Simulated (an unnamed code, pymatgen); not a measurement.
# From a powder pattern to the unit cell

The list is the powder pattern of one crystalline phase, taken with Cu Kα1 X-rays, λ = 1.54056 Å. It contains In, Ag, Se and O. Its calculated density is 6.06 g/cm³.

Simulated with pymatgen: kinematic powder X-ray diffraction, neutral independent atoms without anomalous dispersion, Lorentz-polarisation factor of an unpolarised beam without monochromator; isotropic B of 1.31 Å² (In), 1.28 Å² (Ag), 1.1 Å² (Se) and 1.83 Å² (O). Listed are the 25 strongest lines between 0° and 50°, the first 20.

2θ in degrees (relative intensity): 16.707 (0.1), 16.866 (1.4), 18.474 (0.3), 21.911 (7.2), 27.779 (100), 29.054 (8.4), 29.336 (4.7), 33.187 (5.8), 33.783 (15), 34.111 (0.4), 34.651 (1.9), 37.375 (1.0), 37.450 (9.4), 40.912 (17), 42.556 (0.4), 44.679 (24), 44.874 (4.0), 45.080 (0.1), 45.403 (12), 45.596 (0.2)

Q: What are the crystal system, the lattice parameters and the possible space groups?

The lines index on orthorhombic axes, where 1/d² = h²/a² + k²/b² + l²/c². Least squares over the listed lines gives 1/a² = 0.034363, 1/b² = 0.026510 and 1/c² = 0.009062 Å⁻².

```
2θ (°)  1/d² obs  hkl  1/d² calc
16.707   0.03557  011    0.03557
16.866   0.03625  002    0.03625
18.474   0.04343  101    0.04342
21.911   0.06087  110    0.06087
27.779   0.09712  112    0.09712
29.054   0.10604  020    0.10604
29.336   0.10807  013    0.10806
33.187   0.13745  200    0.13745
33.783   0.14229  022    0.14229
34.111   0.14498  004    0.14499
34.651   0.14947  121    0.14947
37.375   0.17302  211    0.17302
37.450   0.17369  202    0.17370
40.912   0.20586  114    0.20586
42.556   0.22195  123    0.22196
44.679   0.24349  220    0.24349
44.874   0.24551  213    0.24552
45.080   0.24765  031    0.24766
45.403   0.25103  024    0.25103
45.596   0.25305  015    0.25305
```

Cell: a = 5.3946 Å, b = 6.1417 Å, c = 10.5050 Å; volume 348.1 Å³. The axes may be named in another order, which changes the symbols below.

All indices obey h+k+l=2n, so the lattice is body-centred (I). The space group sets no further condition on zones or rows. Absences alone leave I222, I2_12_12_1, I2mm, Im2m, Imm2 and Immm; intensities must choose among them.

The cell's mass is ρV/1.6605 = 1271 u, which 4 × InAgSeO (317.65 u each) matches.

Structure used (InAgSeO, I2_12_12_1 (no. 24)):

```
site  atom       x       y       z
  4c    In       0     3/4  0.6106
  4c    Ag     1/2     1/4  0.5722
  4a    Se  0.2788       0     3/4
  4b     O     3/4  0.0677       0
```

A made-up structure: cell and coordinates come from a PBE relaxation of a made-up starting structure.

Run times and hardware (InAgSeO), all on 4 threads of Arm Neoverse V1, shared host:

| program | run | level | atoms | k-mesh | cutoff | wall time |
| --- | --- | --- | --- | --- | --- | --- |
| pymatgen | X-ray powder pattern | – | – | – | – | 1.5 s |
| unnamed code | cell relaxation | PBE | 8 | 7×7×7 | 420 eV | 4.1 min |

[Logs are printed without paths, hosts, clocks, repeated set-up lines and the standing remarks that a program may print on its own settings, such as how far it seeks lower states.]

[A formula made up here can match a known compound.]
